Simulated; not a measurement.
# 2H-MoOS bilayer (AA) in a perpendicular field, part 3 of 3

Aim: how the 2H-MoOS bilayer (AA) screens a field along its normal, and what the field does to its bands. A positive field points along +c.

Plane-wave DFT, PBE-D3(BJ), built-in PAW (the session's first sound run).

So far. Step 7 (Atoms held, field -0.2 V/Å): The dipole is -0.212 e·Å, -0.0856 e·Å from its value without field. Step 8 (Single point, field 0.35 V/Å): The dipole is 0.0248 e·Å, 0.152 e·Å from its value without field.

### Step 9. Response, atoms held

This step: plane-wave DFT, PBE-D3(BJ), built-in PAW; response to a field along the normal, atoms held.

The dipoles give the slope, and the difference of two potentials shows where the field is screened.

Numbers from this step:

| Quantity | Value |
| --- | --- |
| equivalent conductor thickness p/(ε₀AE) | 10.13 Å |
| distance between the outer atoms | 8.751 Å |

Table of dipole of the cell by applied field:

```csv
applied field (V/Å),dipole of the cell (e·Å)
-0.200,-0.212
-0.100,-0.170
0.000,-0.127
0.100,-0.0837
0.200,-0.0404
0.350,0.0248
```

Local field over the applied field, running mean. From the potentials at -0.1 and 0.1 V/Å; running mean over 2.5 Å. Table of local field over applied field by z:

z (Å), local field over applied field and a bar:
```
        5      0.997 ##############################
        6      0.971 #############################
        7      0.816 ########################
        8      0.485 ##############
        9      0.165 #####
       10      0.038 #
       11      0.027 
       12      0.038 #
       13      0.061 #
       14      0.049 #
       15      0.018 
       16      0.016 
       17      0.107 ###
       18      0.388 ###########
       19      0.740 ######################
       20      0.957 #############################
       21      0.996 ##############################
       22      1.000 ##############################
```

The induced electron density oscillates, so the rows of the table below give means over windows of 0.5 Å about each position, cut where the curve ends. Its maxima inside the range that stand out by 2 % of the span (Å: e/Å³ per V/Å): 8.03: 0.00368, 9.07: 0.00118, 10.70: 0.00155, 11.74: 1.5e-4, 14.12: 3.8e-4, 16.20: 3.2e-4, 16.94: 5.8e-4, 17.83: -8.7e-4. Its minima: 8.77: 9.8e-4, 10.11: -7.6e-4, 11.00: -7.6e-4, 12.34: -5.2e-4, 15.75: -5.0e-4, 16.65: -6.1e-4, 17.54: -0.00244, 18.28: -0.00400.

Electrons, planar mean, per unit field. Induced electron density against z; means over each step:

```csv
z (Å),induced electron density (e/Å³ per V/Å)
4.5,4.4e-6
5.0,1.5e-5
5.5,4.6e-5
6.0,1.4e-4
6.5,4.1e-4
7.0,0.00107
7.5,0.00241
8.0,0.00347
8.5,0.00200
9.0,0.00107
9.5,2.7e-4
10.0,-5.8e-4
10.5,7.1e-4
11.0,-1.8e-4
11.5,2.0e-6
12.0,-2.2e-4
12.5,-4.3e-4
13.0,-1.1e-4
13.5,1.8e-4
14.0,3.6e-4
14.5,2.9e-4
15.0,2.5e-4
15.5,-1.7e-4
16.0,-1.7e-4
16.5,-2.7e-4
17.0,-5.3e-5
17.5,-0.00192
18.0,-0.00232
18.5,-0.00358
19.0,-0.00179
19.5,-6.2e-4
20.0,-1.9e-4
20.5,-5.3e-5
21.0,-1.5e-5
21.5,-3.9e-6
22.0,-1.1e-6
22.5,-3.0e-7
```

By hand: between -0.1 and 0.1 V/Å the dipole changes by 0.08612 e·Å, a slope of 0.4306 e·Å²/V. A perfect conductor of thickness t has p = ε₀AEt, so t = 180.95 × 0.4306 / 7.694 = 10.13 Å (e/ε₀ = 180.95 V·Å, A in Å²).

The induced dipole is that of a conductor 10.13 Å thick.

### Step 10. With spin-orbit coupling, k-mesh 12×12×1

This step: plane-wave DFT, PBE, fully relativistic PAW with spin-orbit coupling.

Heavy atoms split their bands by spin-orbit coupling, so this run uses fully relativistic files and two-component states.

input.yaml

```yaml
crystal:
  lattice:
    - [2.9806977036, 0.0, 0.0]
    - [-1.4903488518, 2.5813599323, 0.0]
    - [0.0, 0.0, 26.7514608901]
  atoms:
    - { symbol: S, position: [0.3333333333, 0.6666666667, 0.3364302248] }
    - { symbol: Mo, position: [0.0, 0.0, 0.3973620507] }
    - { symbol: O, position: [0.3333333333, 0.6666666667, 0.4404593283] }
    - { symbol: S, position: [0.3333333333, 0.6666666667, 0.5595968156] }
    - { symbol: Mo, position: [0.0, 0.0, 0.6205449014] }
    - { symbol: O, position: [0.3333333333, 0.6666666667, 0.6635697752] }
kpoints:
  mp_grid: { grid: [12, 12, 1] }
  band_path: { path: [[0, 0, 0], [0.12, 0, 0]], npoints: 24 }
hamiltonian:
  xc: pbe
  pseudopotentials: { kind: paw_fr }
magnetization:
  noncollinear: true
  spin_orbit: true
scf:
  occupations: { method: fermi_dirac, width: 0.02585 }
  convergence: { dr2_threshold: 1.0e-09 }
efield:
  axis: 3
  dipole_correction: true
  ramp_position: 0.97
  ramp_width: 0.06
  amplitude: 0
output:
  write_potential: true
  write_density: true
  volumetric_format: npy
```

On the command line:

```
$ dft run input.yaml --threads 4 --pin off --max-ram 6144MiB --backend cpu --events-out ev --progress --plain --runs-dir out
```

Numbers of over 12 decimals in the logs are rounded to 6 here.

What it wrote:

```text
[...]
non-collinear run that drives no moment, with spin-orbit: no starting moment large enough to seed its density (crystal.atoms[].spin), no starting occupations that ask for one, no magnetisation constraint and no magnetic field, so the semilocal B_xc is pinned to zero
Crystal: 6 atoms, lattice volume = 205.833 Å³
Basis set: ecut = 420 eV, 3917 PW (Γ)
Bands: 64, of which v1, the nominal top of the filled ones, is band 52 counted from 1 (51 counted from 0)
Symmetry: 6 space group operations + 6 with time reversal
[...]
k-points: 19 of 144 (time reversal used)
Projection manifold: j_resolved (fully-relativistic pseudo-atomic orbitals)
[...]
SCF iter   1: F=—  HF=-12862.651482 eV  |F-HF|=—  |Δ(HF+E_count)|=         —  Δρ=1.03e-1  dr2=2.74e1  dr2_m=0.00e0 (ungated)  ethr=3.10e-3  |M|=0.00e0 ∫|m|=0.00e0 μB  |m|>n=0.0e0 m-floor=0.0e0 τ_xc=0.0e0  β_m=0.30  p=-0.000 e·Å  D=-9.21e-8 V/Å  ΔV_dip=0.00 eV  dr2_dipole=2.15e-1  V_vac-E_F(+/−)=5.18/5.18 eV  ⟨swp⟩=8.9  Hψ=7105  notcnv=0
[...]
spin=Noncollinear: Resta preconditioning applied to the charge; magnetization (m_x, m_y, m_z) channels mix plain (no charge-response kernel on spin).
SCF iter   2: F=—  HF=-12856.653529 eV  |F-HF|=—  |Δ(HF+E_count)|=    6.00e0  Δρ=2.99e-2  dr2=1.66e0  dr2_m=0.00e0 (ungated)  ethr=3.10e-3  |M|=0.00e0 ∫|m|=0.00e0 μB  |m|>n=0.0e0 m-floor=0.0e0 τ_xc=0.0e0  β_m=0.33  p=-0.070 e·Å  D=-6.17e-2 V/Å  ΔV_dip=1.65 eV  dr2_dipole=1.04e-1  V_vac-E_F(+/−)=6.76/5.11 eV  ⟨swp⟩=3.8  Hψ=3205  notcnv=0  defer=132
[...]
SCF iter  17: F=-12856.216649 eV  HF=-12856.216649 eV  |F-HF|=7.40e-10  |Δ(HF+E_count)|=  3.46e-11  Δρ=2.10e-7  dr2=5.64e-10  dr2_m=0.00e0 (ungated)  ethr=1.92e-12  |M|=0.00e0 ∫|m|=0.00e0 μB  |m|>n=0.0e0 m-floor=0.0e0 τ_xc=0.0e0  p=-0.126 e·Å  D=-1.11e-1 V/Å  ΔV_dip=2.97 eV  dr2_dipole=2.24e-10  V_vac-E_F(+/−)=6.71/3.74 eV  ⟨swp⟩=12.5  Hψ=4188  notcnv=0
SCF 1 converged in 17 iterations: F = -12856.216649 eV  dr2 = 5.64e-10
[...]
SCF converged after 17 iterations
Magnetization: |M| = 0.0000 μB,  M = (+0.0000, +0.0000, +0.0000) μB
Absolute magnetization: 0.0000 μB (∫|m|)
  site 0: m = (+0.0000, +0.0000, +0.0000) μB, |m| = 0.0000 μB  (R = 0.98 Å)
  site 1: m = (+0.0000, +0.0000, +0.0000) μB, |m| = 0.0000 μB  (R = 0.85 Å)
  site 2: m = (+0.0000, +0.0000, +0.0000) μB, |m| = 0.0000 μB  (R = 0.85 Å)
  site 3: m = (+0.0000, +0.0000, +0.0000) μB, |m| = 0.0000 μB  (R = 0.98 Å)
  site 4: m = (+0.0000, +0.0000, +0.0000) μB, |m| = 0.0000 μB  (R = 0.85 Å)
  site 5: m = (+0.0000, +0.0000, +0.0000) μB, |m| = 0.0000 μB  (R = 0.85 Å)
Free energy (F): -12856.216649 eV
[...]
Internal energy: -12856.215701 eV  (E = F + TS)
E sigma→0 (E₀):  -12856.216175 eV
Entropy (-TS):   -0.000948 eV (-0.158 meV/atom)
Fermi energy:    2.072189 eV
Dipole field:    D = -0.111081 V/Å  (p = -0.126355 e·Å, saw-weighted, corrected)
Work function:   Φ+ = 6.7104 eV   Φ− = 3.7388 eV
[...]
--- Band table (eV; the first three rows and the last of 19) ---
  k-point 0: bands = [... 48 lower, 0.9046, 0.9046, 2.1233, 2.1233, 2.9657, 2.9657, 2.9718, 2.9718, ... 8 higher]
  k-point 1: bands = [... 48 lower, 0.7813, 0.7829, 1.9824, 1.9846, 2.8838, 2.9505, 3.0062, 3.0451, ... 8 higher]
  k-point 2: bands = [... 48 lower, 0.3582, 0.3667, 1.5448, 1.5546, 2.7136, 2.7293, 2.9569, 2.9937, ... 8 higher]
  k-point 18: bands = [... 48 lower, -0.1933, -0.0557, 1.0151, 1.1530, 2.0664, 2.0717, 3.2706, 3.2759, ... 8 higher]
```

Elapsed: 15 s, on 4 threads of AMD EPYC 9R45 (Zen 5), shared host; peak memory 1.5 GiB; 60 s of CPU time.

Numbers from this step:

```
energy at zero smearing        : -12856.2162 eV
work function, upper face      : 6.710 eV
work function, lower face      : 3.739 eV
dipole along the normal        : -0.1264 e·Å
step between the vacuum levels : 2.972 eV
```

Electronic bands along the path, in eV, zero at the Fermi level:

```csv
point,band 49,band 50,band 51,band 52,band 53,band 54,band 55,band 56
Γ,-1.17,-1.17,0.05,0.05,0.89,0.89,0.90,0.90
halfway,-1.23,-1.23,-0.02,-0.02,0.84,0.89,0.93,0.95
end,-1.44,-1.44,-0.25,-0.24,0.76,0.82,0.92,0.98
```

The work function of the upper face is 6.71 eV.

### Step 11. Spin splitting near the zone centre, field 0

This step: plane-wave DFT, PBE, fully relativistic PAW with spin-orbit coupling; spin splitting near the zone centre.

Levels that meet at the zone centre are followed outwards; a split that grows in proportion to k gives the Rashba parameter as ΔE/2k.

Numbers from this step:

```
largest split over 2k that stays linear in k : 0.1027 eV Å
```

Groups of levels that meet at the zone centre and whose split, tested at two k, grows in proportion to k or stays under 1 meV; groups that fail this test are left out. Spin splitting, by row:

```csv
level at the first point (eV from the Fermi level),states,split at k = 0.024 1/A (eV),split over 2k (eV Å)
-2.136,2,0.005,0.1027
-2.111,2,2.00e-4,0
0.0511,2,0.001,0.02054
```

### Step 12. With spin-orbit coupling, k-mesh 12×12×1, field 0.1 V/Å

This step: plane-wave DFT, PBE, fully relativistic PAW with spin-orbit coupling.

The same in a field along the normal.

input.yaml, as its differences from that of step 10:

```diff
@@ -27,5 +27,5 @@
   dipole_correction: true
-  ramp_position: 0.97
-  ramp_width: 0.06
-  amplitude: 0
+  ramp_position: 0.9387
+  ramp_width: 0.108
+  amplitude: 0.1
 output:
```

What it wrote:

```text
[...]
Crystal: 6 atoms, lattice volume = 205.833 Å³
Basis set: ecut = 420 eV, 3917 PW (Γ)
Bands: 64, of which v1, the nominal top of the filled ones, is band 52 counted from 1 (51 counted from 0)
Symmetry: 6 space group operations + 6 with time reversal
[...]
k-points: 19 of 144 (time reversal used)
[...]
k-point 0: bands = [... 48 lower, 0.9107, 0.9107, 2.1622, 2.1622, 2.9714, 2.9714, 2.9775, 2.9775, ... 8 higher]
  k-point 1: bands = [... 48 lower, 0.7878, 0.7894, 2.0208, 2.0228, 2.8887, 2.9553, 3.0113, 3.0503, ... 8 higher]
  k-point 2: bands = [... 48 lower, 0.3657, 0.3741, 1.5823, 1.5922, 2.7118, 2.7287, 2.9605, 2.9970, ... 8 higher]
  k-point 18: bands = [... 48 lower, -0.1892, -0.0517, 1.0487, 1.1866, 2.0721, 2.0773, 3.3042, 3.3095, ... 8 higher]
[key lines of the parts left out:]
SCF converged after 20 iterations
Magnetization: |M| = 0.0000 μB,  M = (+0.0000, +0.0000, +0.0000) μB
Free energy (F): -12856.206150 eV
Fermi energy:    2.091296 eV
Dipole field:    D = -0.073490 V/Å  (p = -0.083595 e·Å, saw-weighted, corrected)
```

Run time: 17 s. Hardware: 4 threads; peak memory 1.5 GiB; 66 s of CPU time.

This step gave:

```
energy at zero smearing : -12856.2056 eV
dipole along the normal : -0.08360 e·Å
```

The dipole is -0.0836 e·Å.

### Step 13. Spin splitting near the zone centre, field 0.1 V/Å

This step: plane-wave DFT, PBE, fully relativistic PAW with spin-orbit coupling; spin splitting near the zone centre.

Numbers from this step:

- largest split over 2k that stays linear in k: 0.1007 eV Å

### Step 14. A changed input

This step: plane-wave DFT, PBE-D3(BJ), built-in PAW.

A run with a changed input: it repeats the earlier run at 0.1 V/Å with scf.eigensolver.kind to davidson, scf.occupations.method from fermi_dirac to methfessel_paxton and scf.occupations.width from 0.02585 to 0.3.

input.yaml, the sections that differ from step 12:

```yaml
kpoints:
  mp_grid: { grid: [18, 18, 1] }
  band_path:
    path: [[0, 0, 0], [0.5, 0, 0], [0.33333333, 0.33333333, 0], [0, 0, 0]]
    npoints: 16
hamiltonian:
  xc: pbe
  dispersion: d3bj
scf:
  occupations: { method: methfessel_paxton, width: 0.3 }
  convergence: { dr2_threshold: 1.0e-10 }
  eigensolver: { kind: davidson }
# crystal, efield, output: as in step 12
# magnetization: removed
```

What it wrote:

```text
[...]
Crystal: 6 atoms, lattice volume = 205.833 Å³
Basis set: ecut = 420 eV, 3917 PW (Γ)
Bands: 32, of which v1, the nominal top of the filled ones, is band 26 counted from 1 (25 counted from 0)
Symmetry: 6 space group operations
[...]
k-points: 37 of 324 (time reversal used)
[...]
SCF iter  17: F=-12855.499928 eV  HF=-12855.499928 eV  |F-HF|=6.55e-11  |Δ(HF+E_count)|=  1.46e-11  S|Δr|=    0.00e0  Δρ=1.39e-7  dr2=6.77e-11  ethr=1.00e-12  p=-0.087 e·Å  D=-7.62e-2 V/Å  ΔV_dip=2.04 eV  dr2_dipole=1.42e-12  V_vac-E_F(+/−)=7.28/2.92 eV  ⟨swp⟩=3.4  Hψ=2471  notcnv=0
SCF 1 converged in 17 iterations: F = -12855.499928 eV  dr2 = 6.77e-11
[...]
SCF converged after 17 iterations
Stability not checked: this state was not tested for a lower state beside it, because cold or Methfessel-Paxton smearing, or corrected tetrahedra, fill the levels in a way that the test cannot read (fill_not_monotonic; see scf.lower_state_search)
Free energy (F): -12855.499928 eV
[...]
Internal energy: -12855.517956 eV  (E = F + TS)
E sigma→0 (E₀):  -12855.504435 eV
Entropy (-TS):   0.018028 eV (3.005 meV/atom)
Fermi energy:    2.175081 eV
Dipole field:    D = -0.076224 V/Å  (p = -0.086705 e·Å, saw-weighted, corrected)
Work function:   not extracted (applied field tilts the vacuum); planar V_es + V_field profile in the machine report
[...]
--- Band table (eV; the first three rows and the last of 37) ---
  k-point 0: bands = [... 22 lower, 0.0076, 0.0076, 0.9134, 2.1872, 2.9758, 2.9758, 3.6039, 3.6039, ... 2 higher]
  k-point 1: bands = [... 22 lower, -0.0678, -0.0421, 0.8621, 2.1261, 2.9570, 3.0011, 3.4813, 3.6263, ... 2 higher]
  k-point 2: bands = [... 22 lower, -0.2266, -0.1625, 0.6845, 1.9335, 2.8913, 3.0189, 3.2691, 3.7380, ... 2 higher]
  k-point 36: bands = [... 22 lower, -1.6481, -0.8377, -0.1242, 1.1430, 2.0832, 3.3349, 3.6824, 4.2562, ... 2 higher]
```

It took 4.7 s on 4 threads; peak memory 0.59 GiB.

```csv
quantity,this run,earlier run,difference
dipole along the normal (e·Å),-0.08671,-0.08369,-0.0030
```

It moves by -0.00301 e·Å.

The change shows in the results, which are not taken further.

### Step 15. Varying the input

Another changed input: it repeats the earlier run at 0.1 V/Å with scf.mixing.algorithm to broyden, scf.mixing.beta to 0.3 and scf.mixing.ndim to 4.

input.yaml, as its differences from that of step 14:

```diff
@@ -21,5 +21,5 @@
 scf:
-  occupations: { method: methfessel_paxton, width: 0.3 }
+  occupations: { method: fermi_dirac, width: 0.02585 }
   convergence: { dr2_threshold: 1.0e-10 }
-  eigensolver: { kind: davidson }
+  mixing: { algorithm: broyden, beta: 0.3, ndim: 4 }
 efield:
```

What it wrote:

```text
[...]
Crystal: 6 atoms, lattice volume = 205.833 Å³
Basis set: ecut = 420 eV, 3917 PW (Γ)
Bands: 32, of which v1, the nominal top of the filled ones, is band 26 counted from 1 (25 counted from 0)
Symmetry: 6 space group operations
[...]
k-points: 37 of 324 (time reversal used)
[...]
SCF iter   1: F=—  HF=-12861.958504 eV  |F-HF|=—  |Δ(HF+E_count)|=         —  Δρ=1.03e-1  dr2=2.75e1  ethr=3.10e-3  p=0.046 e·Å  D=4.03e-2 V/Å  ΔV_dip=-1.08 eV  dr2_dipole=2.40e-1  V_vac-E_F(+/−)=5.76/4.52 eV  ⟨swp⟩=10.8  Hψ=6951  notcnv=0
[...]
SCF iter  20: F=-12855.504515 eV  HF=-12855.504515 eV  |F-HF|=4.00e-11  |Δ(HF+E_count)|=  5.64e-11  Δρ=2.03e-7  dr2=4.35e-11  ethr=1.00e-12  p=-0.084 e·Å  D=-7.36e-2 V/Å  ΔV_dip=1.97 eV  dr2_dipole=2.29e-13  V_vac-E_F(+/−)=7.31/3.03 eV  ⟨swp⟩=10.7  Hψ=3839  notcnv=0
SCF 1 converged in 20 iterations: F = -12855.504515 eV  dr2 = 4.35e-11
[...]
SCF converged after 20 iterations
[...]
Free energy (F): -12855.504515 eV
[...]
Internal energy: -12855.502997 eV  (E = F + TS)
E sigma→0 (E₀):  -12855.503756 eV
Entropy (-TS):   -0.001518 eV (-0.253 meV/atom)
Fermi energy:    2.116082 eV
Dipole field:    D = -0.073579 V/Å  (p = -0.083696 e·Å, saw-weighted, corrected)
Work function:   not extracted (applied field tilts the vacuum); planar V_es + V_field profile in the machine report
[...]
--- Band table (eV; the first three rows and the last of 37) ---
  k-point 0: bands = [... 22 lower, -0.0186, -0.0186, 0.9081, 2.1611, 2.9733, 2.9733, 3.6120, 3.6120, ... 2 higher]
  k-point 1: bands = [... 22 lower, -0.0936, -0.0683, 0.8569, 2.0999, 2.9547, 2.9995, 3.4886, 3.6333, ... 2 higher]
  k-point 2: bands = [... 22 lower, -0.2513, -0.1886, 0.6796, 1.9072, 2.8914, 3.0198, 3.2722, 3.7422, ... 2 higher]
  k-point 36: bands = [... 22 lower, -1.6748, -0.8628, -0.1232, 1.1166, 2.0742, 3.3084, 3.6851, 4.2564, ... 2 higher]
```

It took 4.7 s on 4 threads; peak memory 0.65 GiB.

Numbers from this step:

```
energy at zero smearing : -12855.5038 eV
dipole along the normal : -0.08370 e·Å
```

Electronic bands along the path, in eV, zero at the Fermi level:

```csv
point,band 23,band 24,band 25,band 26,band 27,band 28,band 29,band 30
Γ,-2.13,-2.13,-1.21,0.04,0.86,0.86,1.50,1.50
halfway,-2.67,-2.47,-2.28,-1.09,0.46,0.77,1.38,1.84
M,-2.84,-2.29,-2.06,-1.09,0.80,1.01,2.01,2.09
halfway,-3.29,-2.82,-2.23,-1.00,0.38,1.38,1.62,2.24
K,-3.79,-2.98,-2.24,-1.00,-0.04,1.19,1.57,2.14
halfway,-3.11,-2.51,-2.29,-1.16,0.32,0.96,1.27,1.67
Γ,-2.13,-2.13,-1.21,0.04,0.86,0.86,1.50,1.50
```

```csv
quantity,this run,earlier run,difference
dipole along the normal (e·Å),-0.08370,-0.08369,-1.5e-6
```

The dipole moves by under 0.5 % or 5e-5 e·Å. The run took 20 SCF cycles against 17.

Of the bands kept, 2 cross the Fermi level on this path.

### Step 16. What came out

| Item | Value |
| --- | --- |
| gap without field | none |
| work function, upper face | 6.70 eV |
| step between the vacuum levels | 2.98 eV |
| equivalent conductor thickness, atoms held | 10.1 Å |
| largest split over 2k that stays linear in k at 0 V/Å | 0.103 eV Å |
| largest split over 2k that stays linear in k at 0.1 V/Å | 0.101 eV Å |

What this shows: The induced dipole equals that of a perfect conductor 10.13 Å thick, while the outer atoms lie 8.75 Å apart. The two faces differ: the vacuum level above lies 2.98 eV higher than the one below. There is no gap over 0.03 eV, with or without the field. The main runs have no spin polarisation; a magnetic state could lie lower and would change these results. The field series itself is without spin-orbit coupling.

[Logs are printed without paths, hosts, clocks, repeated set-up lines and the standing remarks that a program may print on its own settings, such as how far it seeks lower states.]

[Hosts, paths, dates, database ids (printed as entryN), source tags and the programs' standing remarks are cut or masked in the printed files.]

[Maps of the electrostatic potential energy from the program leave out the sawtooth potential of an applied field or a dipole correction, so their vacuum need not be flat; planar profiles and work functions include it.]
